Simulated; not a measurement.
# Li2O (111) on Mg(0001): work function and capacitance, part 4 of 6

Aim: how a film of Li2O (111) changes the work function of Mg(0001), and how thick it looks to a field.

Plane-wave DFT, PBE-D3(BJ), built-in PAW.

So far. Step 8 (Field on, atoms free, 7 atoms, units 1, field -0.1 V/Å): The dipole is -0.0474 e·Å. Step 9 (Response with the atoms relaxed): From the metal's top layer to the film's top atom it is 4.4 Å, gap included. Seen from far outside, the potential is that of a bare conductor whose surface lies 0.88 Å over the top atom: the vacuum-equivalent thickness, -0.88 Å.

**10. Film on the metal, relaxed, 10 atoms, units 2**

This step: plane-wave DFT, PBE-D3(BJ), built-in PAW.

System of this step: 2 units of Li2O (111) on Mg(0001). The cell holds 10 atoms: 4 Mg, 4 Li and 2 O. Its edges and angles: a = 3.267 Å, b = 3.267 Å, c = 32.536 Å, α = 90.0°, β = 90.0°, γ = 120.0°. Regions: metal, 4 atoms (4 Mg); film, 6 atoms (4 Li and 2 O). Vacuum lies along c.

The next thickness, treated alike, to see whether the work function has settled and what the added layers screen.

Contents of input.yaml:

```yaml
crystal:
  lattice:
    - [3.26683333, 0.0, 0.0]
    - [-1.63341666, 2.82916065, 0.0]
    - [0.0, 0.0, 32.5360767532]
  atoms:
    - { symbol: Mg, position: [0.33333333, 0.66666667, 0.2766160182] }
    - { symbol: Mg, position: [0.0, 0.0, 0.355610785] }
    - { symbol: Mg, position: [0.33333333, 0.66666667, 0.4346055518] }
    - { symbol: Mg, position: [0.0, 0.0, 0.5136003186] }
    - { symbol: Li, position: [0.0, 0.0, 0.6004116457] }
    - { symbol: O, position: [0.66666666, 0.33333334, 0.620907035] }
    - { symbol: Li, position: [0.33333333, 0.66666667, 0.6414024244] }
    - { symbol: Li, position: [0.66666666, 0.33333334, 0.6823932031] }
    - { symbol: O, position: [0.33333333, 0.66666667, 0.7028885924] }
    - { symbol: Li, position: [0.0, 0.0, 0.7233839818] }
kpoints:
  mp_grid: { grid: [12, 12, 1] }
hamiltonian:
  xc: pbe
  dispersion: d3bj
scf:
  occupations: { method: fermi_dirac, width: 0.1 }
  convergence: { dr2_threshold: 1.0e-09 }
efield:
  axis: 3
  dipole_correction: true
  ramp_position: 0.97
  ramp_width: 0.06
relax:
  f_tol: 0.005
  max_steps: 90
  constraints: [{ sites: [0, 1] }]
output:
  dos: { projected: true, e_range: [-8, 6] }
  bader: true
  write_potential: true
  write_density: true
  volumetric_format: npy
  elf: true
```

Started as:

```sh
$ dft run input.yaml --threads 4 --pin off --max-ram 8192MiB --backend cpu --events-out ev --progress --plain --runs-dir out
```

Numbers of over 12 decimals in the logs are rounded to 6 here.

Output:

```text
[...]
Crystal: 10 atoms, lattice volume = 300.711 Å³
Basis set: ecut = 420 eV, 6025 PW (Γ), exchange–correlation on 48×48×450 points (8 copies of the dense FFT grid, shifted against one another)
Bands: 42, of which v1, the nominal top of the filled ones, is band 32 counted from 1 (31 counted from 0)
Symmetry: 6 space group operations
[...]
k-points: 19 of 144 (time reversal used)
[...]
SCF iter   1: F=—  HF=-9655.660500 eV  |F-HF|=—  |Δ(HF+E_count)|=         —  Δρ=1.25e-3  dr2=8.49e-2  ethr=1.77e-3  p=0.075 e·Å  D=4.53e-2 V/Å  ΔV_dip=-1.47 eV  dr2_dipole=4.73e-3  V_vac-E_F(+/−)=2.26/3.73 eV  ⟨swp⟩=10.8  Hψ=4301  notcnv=0  defer=11
[...]
SCF iter  11: F=-9655.654653 eV  HF=-9655.654653 eV  |F-HF|=3.45e-9  |Δ(HF+E_count)|=   3.29e-9  Δρ=2.63e-7  dr2=4.24e-10  ethr=1.56e-12  p=0.057 e·Å  D=3.44e-2 V/Å  ΔV_dip=-1.12 eV  dr2_dipole=4.39e-12  V_vac-E_F(+/−)=2.64/3.76 eV  ⟨swp⟩=12.3  Hψ=4108  notcnv=0
SCF 1 converged in 11 iterations: F = -9655.654653 eV  dr2 = 4.24e-10
[...]
relax step   1: F+E_penalty+E_count = -9655.65465329 eV  Δ(F+E_penalty+E_count) = +0.000e0 eV  max|allowed force component| = 4.170e-1 eV/Å  Δτ_max = 0.0000 Å  (11 SCF iters, accepted)
[...]
SCF iter  11: F=-9655.705401 eV  HF=-9655.705401 eV  |F-HF|=1.70e-9  |Δ(HF+E_count)|=   3.68e-9  Δρ=4.48e-7  dr2=8.75e-10  ethr=1.56e-12  p=0.039 e·Å  D=2.34e-2 V/Å  ΔV_dip=-0.76 eV  dr2_dipole=6.24e-11  V_vac-E_F(+/−)=3.00/3.76 eV  ⟨swp⟩=10.9  Hψ=4553  notcnv=0
SCF 2 converged in 11 iterations: F = -9655.705401 eV  dr2 = 8.75e-10
[...]
relax step   2: F+E_penalty+E_count = -9655.70540115 eV  Δ(F+E_penalty+E_count) = -5.075e-2 eV  max|allowed force component| = 1.208e-1 eV/Å  Δτ_max = 0.1497 Å  (11 SCF iters, accepted)
SCF iter   1: F=—  HF=-9655.718121 eV  |F-HF|=—  |Δ(HF+E_count)|=         —  Δρ=1.90e-3  dr2=4.69e-2  ethr=5.04e-4  p=0.039 e·Å  D=2.34e-2 V/Å  ΔV_dip=-0.76 eV  dr2_dipole=2.20e-3  V_vac-E_F(+/−)=2.98/3.75 eV  ⟨swp⟩=2.6  Hψ=1507  notcnv=0  defer=30
[...]
SCF iter  10: F=-9655.709389 eV  HF=-9655.709389 eV  |F-HF|=5.93e-9  |Δ(HF+E_count)|=   4.15e-8  Δρ=3.66e-7  dr2=3.50e-10  ethr=1.56e-12  p=0.034 e·Å  D=2.04e-2 V/Å  ΔV_dip=-0.66 eV  dr2_dipole=6.48e-12  V_vac-E_F(+/−)=3.10/3.76 eV  ⟨swp⟩=10.0  Hψ=4519  notcnv=0
SCF 3 converged in 10 iterations: F = -9655.709389 eV  dr2 = 3.50e-10
relax step   3: F+E_penalty+E_count = -9655.70938920 eV  Δ(F+E_penalty+E_count) = -3.988e-3 eV  max|allowed force component| = 2.476e-2 eV/Å  Δτ_max = 0.0603 Å  (10 SCF iters, accepted)
[...]
relax step   4: F+E_penalty+E_count = -9655.70968658 eV  Δ(F+E_penalty+E_count) = -2.974e-4 eV  max|allowed force component| = 5.097e-2 eV/Å  Δτ_max = 0.0286 Å  (9 SCF iters, accepted)
[...]
relax step   5: F+E_penalty+E_count = -9655.71007060 eV  Δ(F+E_penalty+E_count) = -3.840e-4 eV  max|allowed force component| = 7.589e-3 eV/Å  Δτ_max = 0.0215 Å  (10 SCF iters, accepted)
[...]
relax step   6: F+E_penalty+E_count = -9655.71016513 eV  Δ(F+E_penalty+E_count) = -9.453e-5 eV  max|allowed force component| = 6.199e-3 eV/Å  Δτ_max = 0.0174 Å  (9 SCF iters, accepted)
SCF iter   1: F=—  HF=-9655.711216 eV  |F-HF|=—  |Δ(HF+E_count)|=         —  Δρ=6.69e-4  dr2=3.91e-3  ethr=6.39e-5  p=0.033 e·Å  D=1.96e-2 V/Å  ΔV_dip=-0.64 eV  dr2_dipole=5.54e-5  V_vac-E_F(+/−)=3.12/3.76 eV  ⟨swp⟩=2.0  Hψ=1466  notcnv=0  defer=32
[...]
SCF iter   9: F=-9655.710200 eV  HF=-9655.710200 eV  |F-HF|=6.67e-9  |Δ(HF+E_count)|=   3.42e-9  Δρ=4.05e-7  dr2=3.55e-10  ethr=1.56e-12  p=0.032 e·Å  D=1.95e-2 V/Å  ΔV_dip=-0.63 eV  dr2_dipole=5.31e-11  V_vac-E_F(+/−)=3.13/3.76 eV  ⟨swp⟩=9.2  Hψ=4401  notcnv=0
SCF 7 converged in 9 iterations: F = -9655.710200 eV  dr2 = 3.55e-10
relax step   7: F+E_penalty+E_count = -9655.71019987 eV  Δ(F+E_penalty+E_count) = -3.475e-5 eV  max|allowed force component| = 2.813e-3 eV/Å  Δτ_max = 0.0157 Å  (9 SCF iters, accepted)
[...]
WARN: The input density's exchange-correlation potential varies sharply where the density is thin. Do not read a vacuum level from v_tot or v_xc, or from such a field of the output density. On a cell that repeats whose density bears no net charge and no dipole along the vacuum's axis use v_es (v_loc + v_h of the components); under efield.dipole_correction with no amplitude use v_es + v_field, which holds any external [...]
SCF converged after 9 iterations
Free energy (F): -9655.710200 eV
[...]
Internal energy: -9655.632762 eV  (E = F + TS)
E sigma→0 (E₀):  -9655.671481 eV
Entropy (-TS):   -0.077438 eV (-7.744 meV/atom)
Fermi energy:    0.568778 eV
Dipole field:    D = 0.019468 V/Å  (p = 0.032353 e·Å, saw-weighted, corrected)
Work function:   Φ+ = 3.1275 eV   Φ− = 3.7608 eV
[...]
--- Forces (eV/Å), atoms counted from 1 ---
  atom   1  Mg     0.00000000    -0.00000000     0.03118452
  atom   2  Mg    -0.00000000     0.00000000    -0.03155890
  atom   3  Mg    -0.00000000    -0.00000000    -0.00012686
  atom   4  Mg     0.00000000     0.00000000     0.00056134
  atom   5  Li     0.00000000     0.00000000    -0.00147886
  atom   6  O      0.00000000     0.00000000     0.00251379
  atom   7  Li    -0.00000000    -0.00000000     0.00014431
  atom   8  Li     0.00000000     0.00000000     0.00050052
  atom   9  O     -0.00000000    -0.00000000    -0.00281267
  atom  10  Li     0.00000000    -0.00000000     0.00111329
  max |Σ_I F_I| component: 4.05e-5 eV/Å
--- Band table (eV; the first three rows and the last of 19) ---
  k-point 0: bands = [... 28 lower, -0.6037, -0.6037, -0.3626, -0.3626, -0.0877, 2.0775, 2.7704, 3.7005, ... 6 higher]
  k-point 1: bands = [... 28 lower, -0.7051, -0.6728, -0.5132, -0.4000, 0.0173, 2.1960, 2.8883, 3.8205, ... 6 higher]
  k-point 2: bands = [... 28 lower, -0.8682, -0.8477, -0.7638, -0.5070, 0.3326, 2.5408, 3.2361, 4.1717, ... 6 higher]
  k-point 18: bands = [... 28 lower, 0.0711, 0.0866, 0.1535, 0.8135, 0.8387, 0.9119, 2.1160, 2.4823, ... 6 higher]
--- Relaxed structure (7 steps of the walk, 7 accepted, 0 SCFs on fresh bases) ---
  F+E_penalty+E_count = -9655.71019987 eV   max|allowed force component| = 2.813e-3 eV/Å
  atoms:
    - { symbol: Mg, position: [0.333333, 0.666667, 0.2766160182] }
    - { symbol: Mg, position: [-1.480297360652338e-17, 3.700743194835692e-18, 0.355611] }
    - { symbol: Mg, position: [0.333333, 0.666667, 0.432542] }
    - { symbol: Mg, position: [-1.767956767518634e-17, 2.2624461605041954e-18, 0.510221] }
    - { symbol: Li, position: [-8.331730862820753e-18, 6.9363645666869004e-18, 0.608014] }
    - { symbol: O, position: [0.666667, 0.333333, 0.627098] }
    - { symbol: Li, position: [0.333333, 0.666667, 0.647188] }
    - { symbol: Li, position: [0.666667, 0.333333, 0.687883] }
    - { symbol: O, position: [0.333333, 0.666667, 0.708392] }
    - { symbol: Li, position: [-1.17997209007881e-17, 5.2023695477018084e-18, 0.726912] }
--- Bader charges: 10 sites ---
  site symbol  charge [e]  shift [e]
     0     Mg      0.0093     0.0000
     1     Mg     -0.0096     0.0000
     2     Mg      0.0019     0.0000
     3     Mg     -0.0135     0.0000
     4     Li      0.8650     0.0007
     5      O     -1.7063     0.0016
     6     Li      0.8518     0.0009
     7     Li      0.8514     0.0010
     8      O     -1.7202     0.0017
     9     Li      0.8701     0.0007
  estimated error of the sums over rays = 3.1e-4 e
```

Wall time 53 s (4 threads of Arm Neoverse V1, shared host); peak memory 0.71 GiB; 3.4 min of CPU time.

Relaxation path:

```tsv
step	energy less that of the first step (eV)	largest force component (eV/Å)
1	0.0000	0.4170
2	-0.0507	0.1208
3	-0.0547	0.0248
4	-0.0550	0.0510
5	-0.0554	0.0076
6	-0.0555	0.0062
7	-0.0555	0.0028
```

Forces are held to the 6 operations that the run works with; a distortion that breaks them can't arise in this run.

The atoms that moved most (Å):

```tsv
atom	dx	dy	dz	length
Li5	0.000	0.000	0.247	0.247
O6	0.000	0.000	0.201	0.201
Li7	0.000	0.000	0.188	0.188
O9	0.000	0.000	0.179	0.179
Li8	0.000	0.000	0.179	0.179
Li10	0.000	0.000	0.115	0.115
Mg4	0.000	0.000	-0.110	0.110
Mg3	0.000	0.000	-0.067	0.067
```

This step gave:

```yaml
energy_at_zero_smearing: -9655.6715 eV
work_function_upper_face: 3.128 eV
work_function_lower_face: 3.761 eV
dipole_along_the_normal: 0.03235 e·Å
step_between_the_vacuum_levels: -0.6333 eV
```

The density of states has structure finer than the step of the table below, so its rows give means over 0.25 eV, whole bins alone (the curve runs from -8 to 2 eV). Peaks (eV: height): -2.840: 7.42, -2.210: 13.8, -1.930: 10.8, -1.790: 10.4, -1.510: 11.8, -1.300: 16.8, -1.120: 7.42.

Density of states against energy, zero at the Fermi level; means over each step:

```tsv
energy (eV)	density of states (states/eV a cell)
-6.75	0
-6.50	0.184
-6.25	0.383
-6.00	0.381
-5.75	0.446
-5.50	0.771
-5.25	0.782
-5.00	0.790
-4.75	0.783
-4.50	0.788
-4.25	1.18
-4.00	1.21
-3.75	1.26
-3.50	1.47
-3.25	2.83
-3.00	3.68
-2.75	5.01
-2.50	5.16
-2.25	6.34
-2.00	8.12
-1.75	8.96
-1.50	8.08
-1.25	6.98
-1.00	4.19
-0.75	1.95
-0.50	2.26
-0.25	2.05
0.00	1.96
0.25	1.66
0.50	1.58
0.75	2.56
1.00	2.64
1.25	1.53
1.50	2.17
1.75	2.47
```

Projected DOS per atom over height of the atomic layer and energy from the Fermi level. Layers: Mg Mg Mg Mg Li O Li Li O Li from below.

Values in states/eV, 22 rows by 10 columns, each cell a mean:
```
0.09 0.10 0.09 0.09 0.12 0.03 0.01 0.00 0.00 0.00
0.10 0.11 0.10 0.08 0.06 0.02 0.00 0.00 0.00 0.00
0.23 0.16 0.17 0.21 0.09 0.03 0.00 0.00 0.00 0.00
0.16 0.09 0.08 0.17 0.06 0.03 0.00 0.00 0.00 0.00
0.13 0.11 0.11 0.12 0.07 0.06 0.00 0.00 0.01 0.00
0.14 0.19 0.20 0.14 0.05 0.10 0.00 0.00 0.02 0.00
0.29 0.26 0.26 0.28 0.02 0.73 0.00 0.00 0.82 0.01
0.18 0.17 0.18 0.15 0.08 3.40 0.02 0.01 3.85 0.07
0.43 0.36 0.35 0.41 0.09 3.09 0.05 0.06 3.04 0.08
0.32 0.28 0.26 0.27 0.15 2.11 0.10 0.10 2.11 0.09
0.32 0.28 0.27 0.29 0.12 1.62 0.17 0.15 1.45 0.06
0.31 0.26 0.26 0.32 0.09 0.82 0.08 0.07 0.68 0.05
0.30 0.25 0.26 0.31 0.02 0.07 0.01 0.01 0.05 0.00
0.30 0.26 0.26 0.31 0.01 0.01 0.00 0.00 0.00 0.00
0.16 0.22 0.21 0.17 0.00 0.00 0.00 0.00 0.00 0.00
0.16 0.22 0.22 0.17 0.00 0.00 0.00 0.00 0.00 0.00
0.14 0.21 0.21 0.15 0.00 0.00 0.00 0.00 0.00 0.00
0.04 0.15 0.15 0.05 0.00 0.00 0.00 0.00 0.00 0.00
0.02 0.10 0.10 0.03 0.00 0.00 0.00 0.00 0.00 0.00
0.00 0.00 0.00 0.00 0.00 0.00 0.00 0.00 0.00 0.00
0.00 0.00 0.00 0.00 0.00 0.00 0.00 0.00 0.00 0.00
0.00 0.00 0.00 0.00 0.00 0.00 0.00 0.00 0.00 0.00
```
Columns: height of the atomic layer (Å) from 9 to 23.7 (not evenly spaced); rows upwards: energy from the Fermi level (eV) from -7.95 to 1.95.

ELF in the ca plane at fractional y = 0.667, with atoms of Mg and Li and O within 0.2 Å of it. It is the smooth field of the valence electrons, not physical close to the nuclei.

Values, 5 rows by 16 columns, each cell a mean:
```
0.29 0.52 0.52 0.45 0.10 0.28 0.18 0.19 0.62 0.31 0.06 0.10 0.03 0.01 0.00 0.00
0.40 0.36 0.26 0.47 0.23 0.40 0.18 0.18 0.48 0.18 0.29 0.44 0.18 0.04 0.00 0.00
0.59 0.21 0.27 0.40 0.65 0.64 0.18 0.07 0.15 0.30 0.66 0.76 0.49 0.13 0.01 0.00
0.60 0.23 0.31 0.38 0.69 0.66 0.18 0.05 0.21 0.51 0.67 0.68 0.52 0.14 0.01 0.00
0.49 0.25 0.16 0.46 0.41 0.51 0.18 0.14 0.30 0.09 0.49 0.67 0.32 0.07 0.01 0.00
```
Columns run along c (16.0 Å, from fractional 0.37 to 0.86 of the cell), rows up along a (3.3 Å). Atoms in or near the plane, at fractional coordinates: Mg at (0.43, 0.33), Li at (0.65, 0.33), O at (0.71, 0.33).

Valence density in the ca plane at fractional y = 0.667, with atoms of Mg and Li and O within 0.2 Å of it. It is the smooth field of the valence electrons, not physical close to the nuclei.

Ten steps, logarithmic in the rise over the least value, from '0' (0 e/Å³) to '9' (17 e/Å³), each cell a mean:
```
00111100000000001110000000122210000110000000
00011100000000001110000000122210000100000000
00011100011110001110000000112110011221000000
00011100125521001100000000011221124543100000
00011111159951101100000000002674136774200000
00011111169961101100000000002674136774200000
00011101136631001100000000001331124553100000
00011100011110001110000000111110012221000000
```
Columns run along c (16.0 Å, from fractional 0.31 to 0.80 of the cell), rows up along a (3.3 Å). Atoms in or near the plane, at fractional coordinates: Mg at (0.43, 0.33), Li at (0.65, 0.33), O at (0.71, 0.33).

Electrostatic potential energy in the ca plane at fractional y = 0.667, with atoms of Mg and Li and O within 0.2 Å of it. With pseudopotentials it is smooth inside the atoms' cores, unlike the true potential.

Values in eV, 5 rows by 16 columns, each cell a mean:
```
  0  -5   0   1   1   0  -5   0   3   2   3   3   1   1   3   4
  1  -3   1  -2  -2   1  -3   1   3   3   3   2   3   3   3   4
  1   2   1 -20 -20   1   2   3   4   4  -8  -8 -11 -10   5   4
  1   2   1 -26 -26   1   2   3   4   3 -14 -13 -18 -17   5   4
  1  -1   1  -7  -7   1  -1   2   4   3   1   0   1   1   4   4
```
Columns run along c (16.0 Å, from fractional 0.31 to 0.80 of the cell; values clipped at the 3rd and 97th percentile), rows up along a (3.3 Å). Atoms in or near the plane, at fractional coordinates: Mg at (0.43, 0.33), Li at (0.65, 0.33), O at (0.71, 0.33).

The relaxation took 7 steps and lowered the energy by 0.056 eV; the largest force on the free atoms ends at 0.0028 eV/Å.

The work function is now 3.13 eV, -0.64 eV from the bare metal.

**11. Single point, 10 atoms, units 2, field 0.1 V/Å**

Contents of input.yaml:

```yaml
crystal:
  lattice:
    - [3.2668333279, -2.9e-09, 0.0]
    - [-1.6334166614, 2.8291606533, 0.0]
    - [0.0, 0.0, 32.5360767532]
  atoms:
    - { symbol: Mg, position: [0.3333333333, 0.6666666667, 0.2766160182] }
    - { symbol: Mg, position: [0.0, 0.0, 0.355610785] }
    - { symbol: Mg, position: [0.3333333333, 0.6666666667, 0.4325423598] }
    - { symbol: Mg, position: [0.0, 0.0, 0.5102208218] }
    - { symbol: Li, position: [0.0, 0.0, 0.6080142283] }
    - { symbol: O, position: [0.6666666667, 0.3333333333, 0.6270983404] }
    - { symbol: Li, position: [0.3333333333, 0.6666666667, 0.6471875128] }
    - { symbol: Li, position: [0.6666666667, 0.3333333333, 0.6878828282] }
    - { symbol: O, position: [0.3333333333, 0.6666666667, 0.70839194] }
    - { symbol: Li, position: [0.0, 0.0, 0.7269122804] }
kpoints:
  mp_grid: { grid: [12, 12, 1] }
hamiltonian:
  xc: pbe
  dispersion: d3bj
scf:
  occupations: { method: fermi_dirac, width: 0.1 }
  convergence: { dr2_threshold: 1.0e-10 }
efield:
  axis: 3
  dipole_correction: true
  ramp_position: 0.97
  ramp_width: 0.06
  amplitude: 0.1
output:
  write_potential: true
  write_density: true
  volumetric_format: npy
```

Output:

```text
[...]
Crystal: 10 atoms, lattice volume = 300.711 Å³
Basis set: ecut = 420 eV, 6025 PW (Γ)
Bands: 42, of which v1, the nominal top of the filled ones, is band 32 counted from 1 (31 counted from 0)
Symmetry: 6 space group operations
[...]
k-points: 19 of 144 (time reversal used)
[...]
k-point 0: bands = [... 28 lower, -0.5977, -0.5977, -0.3331, -0.3331, -0.1500, 1.9904, 2.9773, 3.4953, ... 6 higher]
  k-point 1: bands = [... 28 lower, -0.6994, -0.6654, -0.4844, -0.3718, -0.0466, 2.1085, 3.0964, 3.6163, ... 6 higher]
  k-point 2: bands = [... 28 lower, -0.8526, -0.8383, -0.7511, -0.4809, 0.2632, 2.4529, 3.4451, 3.9739, ... 6 higher]
  k-point 18: bands = [... 28 lower, -0.0003, 0.0151, 0.0821, 0.7426, 0.7666, 0.8404, 2.0442, 2.4126, ... 6 higher]
[key lines of the parts left out:]
SCF converged after 20 iterations
Free energy (F): -9655.717714 eV
Fermi energy:    0.497409 eV
Dipole field:    D = 0.069168 V/Å  (p = 0.114945 e·Å, saw-weighted, corrected)
```

It took 17 s on 4 threads; peak memory 0.69 GiB.

The dipole is 0.115 e·Å.

**12. Atoms held, 10 atoms, units 2, field -0.1 V/Å**

input.yaml, as its differences from that of step 11:

```diff
@@ -29,3 +29,3 @@
   ramp_width: 0.06
-  amplitude: 0.1
+  amplitude: -0.1
 output:
```

Output:

```text
[...]
Crystal: 10 atoms, lattice volume = 300.711 Å³
Basis set: ecut = 420 eV, 6025 PW (Γ)
Bands: 42, of which v1, the nominal top of the filled ones, is band 32 counted from 1 (31 counted from 0)
Symmetry: 6 space group operations
[...]
k-points: 19 of 144 (time reversal used)
[...]
k-point 0: bands = [... 28 lower, -0.6242, -0.6242, -0.3854, -0.3854, -0.0243, 2.1583, 2.5393, 3.6399, ... 6 higher]
  k-point 1: bands = [... 28 lower, -0.7247, -0.6934, -0.5348, -0.4226, 0.0822, 2.2781, 2.6562, 3.7677, ... 6 higher]
  k-point 2: bands = [... 28 lower, -0.8824, -0.8687, -0.7722, -0.5294, 0.4022, 2.6250, 3.0042, 4.1477, ... 6 higher]
  k-point 18: bands = [... 28 lower, 0.1426, 0.1580, 0.2249, 0.8844, 0.9108, 0.9834, 2.1879, 2.5519, ... 6 higher]
[key lines of the parts left out:]
SCF converged after 20 iterations
Free energy (F): -9655.711231 eV
Fermi energy:    0.640170 eV
Dipole field:    D = -0.030067 V/Å  (p = -0.049966 e·Å, saw-weighted, corrected)
```

Run time: 18 s. Hardware: 4 threads; peak memory 0.69 GiB; 69 s of CPU time.

The dipole is -0.0500 e·Å.

**13. Relaxing in the field, 10 atoms, units 2, field 0.1 V/Å**

The same pair of relaxations in the field for this thickness.

input.yaml, as its differences from that of step 12:

```diff
@@ -29,3 +29,7 @@
   ramp_width: 0.06
-  amplitude: -0.1
+  amplitude: 0.1
+relax:
+  f_tol: 0.001
+  max_steps: 60
+  constraints: [{ sites: [0, 1] }]
 output:
```

Output:

```text
[...]
Crystal: 10 atoms, lattice volume = 300.711 Å³
Basis set: ecut = 420 eV, 6025 PW (Γ), exchange–correlation on 48×48×450 points (8 copies of the dense FFT grid, shifted against one another)
Bands: 42, of which v1, the nominal top of the filled ones, is band 32 counted from 1 (31 counted from 0)
Symmetry: 6 space group operations
[...]
- { symbol: Mg, position: [-1.480750890798418e-17, -3.330215549256102e-17, 0.510242] }
    - { symbol: Li, position: [-1.476117405752679e-17, -3.3348490342874827e-17, 0.607818] }
    - { symbol: O, position: [0.666667, 0.333333, 0.626743] }
    - { symbol: Li, position: [0.333333, 0.666667, 0.646947] }
    - { symbol: Li, position: [0.666667, 0.333333, 0.687644] }
    - { symbol: O, position: [0.333333, 0.666667, 0.708017] }
[...]
[key lines of the parts left out:]
SCF converged after 8 iterations
Free energy (F): -9655.717826 eV
Fermi energy:    0.530467 eV
Dipole field:    D = 0.072290 V/Å  (p = 0.120134 e·Å, saw-weighted, corrected)
```

Run time: 35 s. Hardware: 4 threads; peak memory 0.66 GiB.

The steps of the relaxation:

```tsv
step	energy less that of the first step (eV)	largest force component (eV/Å)
1	0.0000	0.0550
2	-0.0002	0.0214
3	-0.0003	0.0012
4	-0.0003	0.0005
5	-0.0003	0.0004
```

Forces are held to the 6 operations that the run works with; a distortion that breaks them can't arise in this run.

The atoms that moved most (Å):

```tsv
atom	dx	dy	dz	length
O9	0.000	0.000	-0.012	0.012
O6	0.000	0.000	-0.012	0.012
Li7	0.000	0.000	-0.008	0.008
Li8	0.000	0.000	-0.008	0.008
Li5	0.000	0.000	-0.006	0.006
Li10	0.000	0.000	-0.005	0.005
```

Final coordinates:

```cif
data_structure
_symmetry_space_group_name_H-M 'P 1'
_symmetry_Int_Tables_number 1
_cell_length_a 3.2668
_cell_length_b 3.2668
_cell_length_c 32.5361
_cell_angle_alpha 90.000
_cell_angle_beta 90.000
_cell_angle_gamma 120.000
_cell_volume 300.71
loop_
_atom_site_label
_atom_site_type_symbol
_atom_site_fract_x
_atom_site_fract_y
_atom_site_fract_z
_atom_site_occupancy
Mg1 Mg 0.33333 0.66667 0.27662 1
Mg2 Mg 0.00000 0.00000 0.35561 1
Mg3 Mg 0.33333 0.66667 0.43255 1
Mg4 Mg 0.00000 0.00000 0.51024 1
Li5 Li 0.00000 0.00000 0.60782 1
O6 O 0.66667 0.33333 0.62674 1
Li7 Li 0.33333 0.66667 0.64695 1
Li8 Li 0.66667 0.33333 0.68764 1
O9 O 0.33333 0.66667 0.70802 1
Li10 Li 0.00000 0.00000 0.72675 1
```

The relaxation took 5 steps and lowered the energy by 2.6e-4 eV; the largest force on the free atoms ends at 4.0e-4 eV/Å.

The dipole is 0.120 e·Å.

[end of part 4 of 6]

[Logs are printed without paths, hosts, clocks, repeated set-up lines and the standing remarks that a program may print on its own settings, such as how far it seeks lower states.]

[Hosts, paths, dates, database ids (printed as entryN), source tags and the programs' standing remarks are cut or masked in the printed files.]

[Maps of the electrostatic potential energy from the program leave out the sawtooth potential of an applied field or a dipole correction, so their vacuum need not be flat; planar profiles and work functions include it.]
